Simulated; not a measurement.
# Y2COF MXene monolayer in a perpendicular field

Aim: how the Y2COF MXene monolayer screens a field along its normal, and what the field does to its bands. A positive field points along +c.

Program: an electronic-structure code. Level of theory: plane-wave DFT, PBE-D3(BJ), built-in PAW. Results are calculated unless marked as measured.

## (1) The structure

The cell holds 5 atoms: 1 F, 2 Y, 1 C and 1 O. Cell: a = 3.478 Å, b = 3.478 Å, c = 41.184 Å, α = 90.0°, β = 90.0°, γ = 120.0°. Vacuum lies along c.

## (2) Relaxing the slab

The starting cell is a guess, so the in-plane lattice and the atoms are relaxed first, with the slab cut off from its images along the normal.

Input file input.yaml:

```yaml
crystal:
  lattice:
    - [3.47776, 0.0, 0.0]
    - [-1.73888, 3.0118285083, 0.0]
    - [0.0, 0.0, 41.1837308305]
  atoms:
    - { symbol: F, position: [0.3333333333, 0.6666666667, 0.4382798653] }
    - { symbol: "Y", position: [0.6666666667, 0.3333333333, 0.4645082543], spin: 1.0 }
    - { symbol: C, position: [0.0, 0.0, 0.4978280001] }
    - { symbol: "Y", position: [0.3333333333, 0.6666666667, 0.5311477458], spin: 1.0 }
    - { symbol: O, position: [0.6666666667, 0.3333333333, 0.5617201347] }
  periodic: [true, true, false]
magnetization:
  spin_polarized: true
kpoints:
  mp_grid: { grid: [12, 12, 1] }
hamiltonian:
  xc: pbe
  dispersion: d3bj
scf:
  occupations: { method: fermi_dirac, width: 0.05 }
  convergence: { dr2_threshold: 1.0e-09 }
relax:
  f_tol: 0.004
  max_steps: 90
  cell: {}
output:
  write_potential: true
  write_density: true
  volumetric_format: npy
```

Launch:

```console
> dft run input.yaml --threads 4 --pin off --max-ram 6144MiB --backend cpu --events-out ev --progress --plain --runs-dir out
```

Numbers of over 12 decimals in the logs are rounded to 6 here.

Log:

```text
Warning: relax.cell: scf.convergence.dr2_threshold = 1e-9 eV is looser than the 2.1976192814e-10 eV advised for a relaxation that steers and ends on the stress (1e-10 eV for each atom of the cell: 5, times the square of relax.cell.stress_2d_tol = 0.05 N/m over 15.1 Å (the atoms' height at the walk's start and 5 Å past either face), 3.315e-2 GPa, over a crystal's default 0.05). What an SCF threshold leaves in a stress goes as its square root, and in the free energy as the threshold itself, and one threshold admits the most on a small cell: [figures from the program's tests cut] Set scf.convergence.dr2_threshold to 2.1976192814e-10 eV or tighter. [rest of the remark cut]
Engine: dft, x86_64-unknown-linux-gnu
Pseudopotentials: kind: paw
Pseudopotential: F, paw, valence charge 7, recommended cutoff 420 eV (normal), F.paw
Pseudopotential: Y, paw, valence charge 11, recommended cutoff 420 eV (normal), Y.paw
Pseudopotential: C, paw, valence charge 4, recommended cutoff 420 eV (normal), C.paw
Pseudopotential: O, paw, valence charge 6, recommended cutoff 420 eV (normal), O.paw
Functional definition: PBE
  parameter kappa = 0.804
  parameter beta = 0.066725
  exchange = pbe_x(kappa = kappa, mu = beta*pi^2/3)
  correlation = pbe_c(beta = beta)
Crystal: 5 atoms, lattice volume = 431.376 Å³
Basis set: ecut = 420 eV, 8411 PW (Γ), exchange–correlation on 48×48×576 points (8 copies of the dense FFT grid, shifted against one another)
Bands: 26, of which v1, the nominal top of the filled ones, is band 20 counted from 1 (19 counted from 0)
Symmetry: 6 space group operations
Space group: P3m1 (ITA 156), of the structure as read, at distance tolerance 7.6e-5 Å
Magnetic group: BNS 156.49 (UNI 1279), of the structure as read, at distance tolerance 7.6e-5 Å
k-points: 19 of 144 (time reversal used)
Non-local potential: F, projectors of the file, l = 0: 2, l = 1: 2, l = 2: 1
Non-local potential: Y, projectors of the file, l = 0: 3, l = 1: 2, l = 2: 2, l = 3: 1
Non-local potential: C, projectors of the file, l = 0: 2, l = 1: 2, l = 2: 1
Non-local potential: O, projectors of the file, l = 0: 2, l = 1: 2, l = 2: 1
PAW form: soft (Blöchl's): semilocal exchange-correlation on the pseudo side does not see the compensation charge
PAW one-centre angular grid: F, 110 points (default); XC on 64 Gauss nodes
PAW one-centre angular grid: Y, 590 points (default); XC on 64 Gauss nodes
PAW one-centre angular grid: C, 110 points (default); XC on 64 Gauss nodes
PAW one-centre angular grid: O, 110 points (default); XC on 64 Gauss nodes
Initial density: superposition of atomic densities (neutral atoms: chi_scale 0, normalization atom)
Starting moments: Σ|m| = 2 μB on 2 of 5 sites
Initial wavefunctions: pseudopotential atomic-orbital guess
Functional: x = pbe(κ = 0.804, μ = 0.219515), c = pbe(β = 0.066725)
SCF iter   1: F=—  HF=-9332.634355 eV  |F-HF|=—  |Δ(HF+E_count)|=         —  Δρ=3.04e-2 (↑3.04e-2 ↓2.12e-2)  dr2=2.06e1  dr2_m=2.20e-1  M=0.828 μB ∫|m|=0.852 μB  β_m=0.30  ethr=3.10e-3  ⟨swp⟩=12.4  Hψ=7179  notcnv=0
Mixer restart at iter 1: flushing history
preconditioner: auto → LDOS  [metal: Δε(μ)=0.006 eV  Ē_g=16.521 eV  σ=0.050 eV  W_gap=0.03  n_scr=22 (ndim 8)  ℏωp=10.6 eV  f_vac=0.786  D(μ)=7.48/eV (n_scr^D=22)]
spin=Collinear: LDOS preconditioning applied to the charge; magnetization (m = ρ↑ − ρ↓) channel mixes plain (no charge-response kernel on spin).
SCF iter   2: F=—  HF=-9330.906972 eV  |F-HF|=—  |Δ(HF+E_count)|=    1.73e0  Δρ=2.40e-2 (↑2.40e-2 ↓1.56e-2)  dr2=1.37e1  dr2_m=1.23e-1  M=0.851 μB ∫|m|=0.866 μB  β_m=0.56  ethr=3.10e-3  ⟨swp⟩=3.7  Hψ=2351  notcnv=0  defer=64
SCF iter   3: F=—  HF=-9328.897889 eV  |F-HF|=—  |Δ(HF+E_count)|=    2.01e0  Δρ=1.24e-2 (↑1.24e-2 ↓9.41e-3)  dr2=4.05e0  dr2_m=2.94e-2  M=0.938 μB ∫|m|=0.943 μB  β_m=0.66  ethr=3.10e-3  ⟨swp⟩=7.2  Hψ=2642  notcnv=0  defer=77
SCF iter   4: F=—  HF=-9328.428317 eV  |F-HF|=—  |Δ(HF+E_count)|=   4.70e-1  Δρ=6.93e-3 (↑3.65e-3 ↓6.93e-3)  dr2=6.25e-1  dr2_m=2.58e-2  M=0.983 μB ∫|m|=1.081 μB  β_m=0.82  ethr=3.10e-3  ⟨swp⟩=7.5  Hψ=2857  notcnv=0  defer=85
SCF iter   5: F=—  HF=-9328.477629 eV  |F-HF|=—  |Δ(HF+E_count)|=   4.93e-2  Δρ=3.25e-3 (↑1.88e-3 ↓3.25e-3)  dr2=3.42e-1  dr2_m=2.40e-3  M=0.983 μB ∫|m|=1.069 μB  β_m=0.91  ethr=1.60e-3  ⟨swp⟩=4.7  Hψ=2022  notcnv=0  defer=62
SCF iter   6: F=—  HF=-9328.471139 eV  |F-HF|=—  |Δ(HF+E_count)|=   6.49e-3  Δρ=1.55e-3 (↑1.55e-3 ↓1.43e-3)  dr2=3.01e-2  dr2_m=2.22e-3  M=0.948 μB ∫|m|=1.029 μB  β_m=0.79  ethr=8.78e-4  ⟨swp⟩=3.5  Hψ=1619  notcnv=0  defer=55
SCF iter   7: F=—  HF=-9328.469813 eV  |F-HF|=—  |Δ(HF+E_count)|=         —  Δρ=8.63e-4 (↑5.40e-4 ↓8.63e-4)  dr2=1.50e-3  dr2_m=1.77e-3  M=0.934 μB ∫|m|=1.008 μB  β_m=0.79  ethr=7.73e-5  ⟨swp⟩=4.1  Hψ=2312  notcnv=0  defer=65
SCF iter   8: F=—  HF=-9328.469936 eV  |F-HF|=—  |Δ(HF+E_count)|=   1.23e-4  Δρ=4.15e-4 (↑2.33e-4 ↓4.15e-4)  dr2=1.41e-3  dr2_m=3.11e-4  M=0.935 μB ∫|m|=1.006 μB  β_m=0.89  ethr=3.84e-6  ⟨swp⟩=3.7  Hψ=2147  notcnv=0  defer=71
SCF iter   9: F=—  HF=-9328.470047 eV  |F-HF|=—  |Δ(HF+E_count)|=   1.11e-4  Δρ=1.96e-4 (↑4.71e-5 ↓1.96e-4)  dr2=9.50e-4  dr2_m=3.51e-5  M=0.936 μB ∫|m|=1.005 μB  β_m=0.95  ethr=3.63e-6  ⟨swp⟩=3.2  Hψ=1487  notcnv=0  defer=69
SCF iter  10: F=—  HF=-9328.470077 eV  |F-HF|=—  |Δ(HF+E_count)|=   2.96e-5  Δρ=1.20e-4 (↑3.14e-5 ↓1.20e-4)  dr2=3.96e-4  dr2_m=8.99e-6  M=0.937 μB ∫|m|=1.006 μB  β_m=0.97  ethr=2.44e-6  ⟨swp⟩=3.1  Hψ=1329  notcnv=0  defer=65
SCF iter  11: F=—  HF=-9328.470080 eV  |F-HF|=—  |Δ(HF+E_count)|=   3.23e-6  Δρ=5.23e-5 (↑1.68e-5 ↓5.23e-5)  dr2=7.40e-5  dr2_m=1.78e-6  M=0.938 μB ∫|m|=1.006 μB  β_m=0.99  ethr=1.02e-6  ⟨swp⟩=2.4  Hψ=1323  notcnv=0  defer=58
SCF iter  12: F=—  HF=-9328.470088 eV  |F-HF|=—  |Δ(HF+E_count)|=   7.76e-6  Δρ=1.55e-5 (↑1.55e-5 ↓1.09e-5)  dr2=3.02e-6  dr2_m=5.15e-7  M=0.938 μB ∫|m|=1.006 μB  β_m=0.95  ethr=1.90e-7  ⟨swp⟩=3.0  Hψ=1623  notcnv=0  defer=59
SCF iter  13: F=—  HF=-9328.470088 eV  |F-HF|=—  |Δ(HF+E_count)|=   6.75e-8  Δρ=4.11e-6 (↑3.77e-6 ↓4.11e-6)  dr2=2.82e-7  dr2_m=4.13e-8  M=0.938 μB ∫|m|=1.006 μB  β_m=0.92  ethr=7.74e-9  ⟨swp⟩=3.4  Hψ=1909  notcnv=0  defer=55
SCF iter  14: F=—  HF=-9328.470088 eV  |F-HF|=—  |Δ(HF+E_count)|=   1.15e-7  Δρ=1.88e-6 (↑1.80e-6 ↓1.88e-6)  dr2=3.41e-8  dr2_m=7.54e-9  M=0.938 μB ∫|m|=1.006 μB  β_m=0.88  ethr=7.24e-10  ⟨swp⟩=3.2  Hψ=1980  notcnv=0  defer=52
[...]
relax step   9: F+E_penalty+E_count = -9329.92538924 eV  Δ(F+E_penalty+E_count) = +1.604e-4 eV  max|allowed force component| = 1.509e-3 eV/Å  Δτ_max = 0.0020 Å  P = +0.020 N/m  Ω = 446.441 Å³  energy of the carried Pulay correction = -2.374e-4 eV  fix = [c, alpha, beta]  reactions: c +0.000 N/m  (7 SCF iters, accepted)
iter 1 solved again at ethr=5.98e-8 eV; its pass at ethr=3.10e-3 eV (dr2=2.33e-5 eV) is discarded
SCF iter   1: F=—  HF=-9329.925264 eV  |F-HF|=—  |Δ(HF+E_count)|=         —  Δρ=4.38e-6 (↑4.38e-6 ↓4.29e-6)  dr2=1.88e-8  dr2_m=2.13e-10  M=1.000 μB ∫|m|=1.032 μB  β_m=0.65  ethr=5.98e-8  ⟨swp⟩=7.6  Hψ=11918  notcnv=0
preconditioner: auto → LDOS  [metal: Δε(μ)=0.033 eV  Ē_g=15.098 eV  σ=0.050 eV  W_gap=0.16  n_scr=22 (ndim 8)  ℏωp=10.1 eV  f_vac=0.804  D(μ)=1.32/eV (n_scr^D=8)]
spin=Collinear: LDOS preconditioning applied to the charge; magnetization (m = ρ↑ − ρ↓) channel mixes plain (no charge-response kernel on spin).
SCF iter   2: F=—  HF=-9329.925528 eV  |F-HF|=—  |Δ(HF+E_count)|=   2.64e-4  Δρ=1.67e-6 (↑1.67e-6 ↓1.60e-6)  dr2=9.52e-9  dr2_m=3.82e-11  M=1.000 μB ∫|m|=1.032 μB  β_m=0.45  ethr=4.83e-11  ⟨swp⟩=4.7  Hψ=3125  notcnv=0
SCF iter   3: F=—  HF=-9329.925539 eV  |F-HF|=—  |Δ(HF+E_count)|=   1.14e-5  Δρ=1.11e-6 (↑1.11e-6 ↓1.08e-6)  dr2=1.94e-9  dr2_m=2.61e-11  M=1.000 μB ∫|m|=1.032 μB  β_m=0.58  ethr=2.44e-11  ⟨swp⟩=2.1  Hψ=1498  notcnv=0
iter 4 met the thresholds in force, and the SCF goes on: an eigenvalue changes by 11.95 meV, over its tolerance of 0.05 meV (output.eigenvalues, Limitations)
SCF iter   4: F=-9329.925562 eV  HF=-9329.925560 eV  |F-HF|=1.57e-6  |Δ(HF+E_count)|=   2.07e-5  Δρ=1.81e-7 (↑1.81e-7 ↓1.73e-7)  dr2=2.12e-10  dr2_m=7.03e-12  M=1.000 μB ∫|m|=1.032 μB  β_m=0.72  ethr=2.56e-12  ⟨swp⟩=15.3  Hψ=8501  notcnv=0
iter 5 met the thresholds in force, and the SCF goes on: an eigenvalue changes by 4.44 meV, over its tolerance of 0.05 meV (output.eigenvalues, Limitations)
SCF iter   5: F=-9329.925562 eV  HF=-9329.925562 eV  |F-HF|=2.67e-8  |Δ(HF+E_count)|=   1.55e-6  Δρ=4.31e-8 (↑4.31e-8 ↓2.18e-8)  dr2=1.52e-11  dr2_m=1.57e-12  M=1.000 μB ∫|m|=1.032 μB  β_m=1.00  ethr=1.00e-12  ⟨swp⟩=9.4  Hψ=6233  notcnv=0
Mixer restart at iter 5: flushing history
iter 6 met the thresholds in force, and the SCF goes on: an eigenvalue changes by 0.07 meV, over its tolerance of 0.05 meV (output.eigenvalues, Limitations)
SCF iter   6: F=-9329.925562 eV  HF=-9329.925562 eV  |F-HF|=2.15e-10  |Δ(HF+E_count)|=   2.65e-8  Δρ=7.85e-8 (↑5.08e-8 ↓7.85e-8)  dr2=2.13e-10  dr2_m=1.09e-12  M=1.000 μB ∫|m|=1.032 μB  β_m=1.00  ethr=1.00e-12  ⟨swp⟩=8.4  Hψ=5899  notcnv=0  κ⁻¹=1.0e0(r=1)
SCF iter   7: F=-9329.925562 eV  HF=-9329.925562 eV  |F-HF|=2.00e-11  |Δ(HF+E_count)|=  2.73e-11  Δρ=1.78e-8 (↑1.78e-8 ↓1.72e-8)  dr2=2.00e-11  dr2_m=6.21e-14  M=1.000 μB ∫|m|=1.032 μB  ethr=1.00e-12  ⟨swp⟩=6.1  Hψ=5121  notcnv=0
SCF 10 converged in 7 iterations: F = -9329.925562 eV  dr2 = 2.00e-11
relax step  10: F+E_penalty+E_count = -9329.92556162 eV  Δ(F+E_penalty+E_count) = -1.724e-4 eV  max|allowed force component| = 1.522e-3 eV/Å  Δτ_max = 0.0000 Å  P = +0.022 N/m  Ω = 446.441 Å³  fix = [c, alpha, beta]  reactions: c +0.000 N/m  stress off target by 2.19e-2 N/m on what of the cell is left free  SCF on the basis re-selected at this cell (its energy is not comparable with the rows above)  (7 SCF iters)
basis re-selected at this cell: Δ(F+E_penalty+E_count) = -1.724e-4 eV, ΔP = +0.002 N/m vs the last step (what re-selecting the basis moved, of the pressure what is left beyond the Pulay correction that the steps carried, after the strain that the cell walked since its last selection, with what the two solves' SCF thresholds leave and, on support functions, any second-order correction that the steps lacked; it is no m [...]
WARN: The output density's exchange-correlation potential varies sharply where the density is thin. Do not read a vacuum level from v_tot or v_xc, or from such a field of the output density. On a cell that repeats whose density bears no net charge and no dipole along the vacuum's axis use v_es (v_loc + v_h of the components); under efield.dipole_correction with no amplitude use v_es + v_field, which holds any externa [...]
SCF converged after 7 iterations
an eigenvalue changed by more than its tolerance at an iteration that met the thresholds in force, so the SCF went on 3 times, its first undamped step at iteration 5: the last check found none over its tolerance
Magnetization: 0.9996 μB (19.9998 up, 19.0002 down)
Absolute magnetization: 1.0318 μB (∫|ρ↑−ρ↓|, with the PAW one-centre terms)
Spin contamination: 0.0080 ħ² per cell (⟨S²⟩ above its minimum at these occupations)
Per-site moments (μB) at R_I (Å): [(0.010385, 0.978251), (0.061066, 0.978251), (0.627204, 0.995747), (0.00470182, 0.893503), (0.044468, 0.893503)]
Free energy (F): -9329.925562 eV
Harris-Foulkes:  -9329.925562 eV  (|F-HF|=2.00e-11)
Internal energy: -9329.914414 eV  (E = F + TS)
E sigma→0 (E₀):  -9329.919988 eV
Entropy (-TS):   -0.011147 eV (-2.229 meV/atom)
Fermi energy:    -5.072365 eV
--- Per-component energies (eV) ---
  E_band       = -765.743301
  E_kinetic    = 1080.788549
  E_local      = -104699.915964  (includes V_loc(G=0)·N_el)
  E_nonlocal   = 247.647283
  E_hartree    = 51738.312945
  E_xc         = -550.771385
  E_vxc        = -657.229347  (∫ρ·V_xc dr)
  E_paw        = -6107.548261  (= ΣΔE_a)
  E_vpaw       = -213.664288  (= ΣTr[D̂ρ^β])
  E_aug_tail   = 0.004519  (compensation charges beyond the density's cutoff)
  E_ewald      = 48962.341300
  E_disp       = -0.773400  (pairwise vdW)
  E_smearing   = -0.011147  (= −TS)
  E_closure    = -0.000000  (closes the sum)
  Σ components = -9329.925562   (vs F -9329.925562, Δ=0.00e0)
--- Forces (eV/Å), atoms counted from 1 ---
  atom   1  F      0.00000000    -0.00000000    -0.00152236
  atom   2  Y      0.00000000     0.00000000     0.00118697
  atom   3  C     -0.00000000     0.00000000    -0.00024754
  atom   4  Y      0.00000000     0.00000000    -0.00071326
  atom   5  O      0.00000000    -0.00000000     0.00129546
  max |Σ_I F_I| component: 7.30e-7 eV/Å
--- 2D stress c σ (N/m, compression-positive) ---
        0.021948      -0.000000      -0.000000
        0.000000       0.021948      -0.000000
       -0.000000      -0.000000       0.000000
  P = ½ c Tr σ = 0.0219 N/m
--- Band table (eV; the first three rows and the last of 38) ---
  k-point 0 ↑: bands = [... 16 lower, -7.8491, -6.1783, -5.3512, -5.3512, -2.0062, -1.2332, -1.2332, -1.0782, ... 2 higher]
  k-point 1 ↑: bands = [... 16 lower, -7.7738, -6.1326, -5.5126, -5.3863, -1.9435, -1.3044, -1.1363, -1.0226, ... 2 higher]
  k-point 2 ↑: bands = [... 16 lower, -7.6352, -6.2326, -5.6783, -5.4713, -1.9759, -1.2742, -0.9867, -0.8541, ... 2 higher]
  k-point 18 ↓: bands = [... 16 lower, -7.2661, -6.2970, -5.6129, -5.1829, -1.4982, -0.7070, -0.3526, -0.1894, ... 2 higher]
  the weakly bound empty levels are not read free of the cell's end (no_gap_told)
--- Relaxed structure (8 steps of the walk, 8 accepted, 2 SCFs on fresh bases) ---
  F+E_penalty+E_count = -9329.92556162 eV   max|allowed force component| = 1.522e-3 eV/Å   (the final SCF, on the basis selected at the relaxed cell)
  cell:  # Å, volume = 446.4411 Å³
    - [3.537968, 0, 0]
    - [-1.768984, 3.063970, 0]
    - [0, 0, 41.1837308305]
  atoms:
    - { symbol: F, position: [0.333333, 0.666667, 0.435351] }
    - { symbol: Y, position: [0.666667, 0.333333, 0.464606] }
    - { symbol: C, position: [-1.742145746261665e-18, 0, 0.495840] }
    - { symbol: Y, position: [0.333333, 0.666667, 0.540093] }
    - { symbol: O, position: [0.666667, 0.333333, 0.557594] }
```

It took 79 s on 4 threads of AMD EPYC 9R14 (Zen 4), shared host; peak memory 1 GiB; 5 min of CPU time.

Relaxation path:

| step | energy less that of the first step (eV) | largest force component (eV/Å) | volume (Å³) |
| --- | --- | --- | --- |
| 1 | 0.0000 | 4.9669 | 431.38 |
| 2 | -1.0860 | 2.7456 | 434.26 |
| 3 | -1.3579 | 1.1299 | 436.00 |
| 4 | -1.4464 | 0.1386 | 443.69 |
| 5 | -1.4475 | 0.0837 | 445.85 |
| 6 | -1.4480 | 0.0395 | 445.82 |
| 7 | -1.4481 | 0.0036 | 445.84 |
| 8* | -1.4555 | 0.0038 | 445.84 |
| 9 | -1.4553 | 0.0015 | 446.44 |
| 10* | -1.4555 | 0.0015 | 446.44 |

Relaxation steps marked * repeat the geometry before them on a plane-wave basis chosen anew for their cell, so energy and pressure can jump there.

The run keeps the 6 symmetry operations that it works with, so distortions that break them were not tested.

| cell as run | before | after | change |
| --- | --- | --- | --- |
| a (Å) | 3.478 | 3.538 | +1.7 % |
| b (Å) | 3.478 | 3.538 | +1.7 % |

The atoms that moved most (Å, along periodic axes as changes of fractional coordinates times the final cell, across vacuum about the mean position):

| atom | dx | dy | dz | length |
| --- | --- | --- | --- | --- |
| Y4 | 0.000 | 0.000 | 0.368 | 0.368 |
| O5 | 0.000 | 0.000 | -0.170 | 0.170 |
| F1 | 0.000 | 0.000 | -0.121 | 0.121 |
| C3 | 0.000 | 0.000 | -0.082 | 0.082 |

Final coordinates:

```xyz
5
Lattice="3.5380 0.0000 0.0000 -1.7690 3.0640 0.0000 0.0000 0.0000 41.1837" Properties=species:S:1:pos:R:3
F     0.0000    2.0426   17.9294
Y     1.7690    1.0213   19.1342
C     0.0000    0.0000   20.4206
Y     0.0000    2.0426   22.2431
O     1.7690    1.0213   22.9638
```

This step gave:

```
energy at zero smearing : -9329.9200 eV
total moment            : 0.9996 μB
site moments            : 0.01039, 0.06107, 0.6272, 0.004702, 0.04447 μB
```

Site moment by atom:

| atom | site moment (μB) |
| --- | --- |
| F1 | 0.010 |
| Y2 | 0.061 |
| C3 | 0.627 |
| Y4 | 0.005 |
| O5 | 0.044 |

The lattice constant a goes from 3.478 to 3.538 Å.

(Continued in part 2 of 3.)

[Logs are printed without paths, hosts, clocks, repeated set-up lines and the standing remarks that a program may print on its own settings, such as how far it seeks lower states.]

[Hosts, paths, dates, database ids (printed as entryN), source tags and the programs' standing remarks are cut or masked in the printed files.]

[Maps of the electrostatic potential energy from the program leave out the sawtooth potential of an applied field or a dipole correction, so their vacuum need not be flat; planar profiles and work functions include it.]
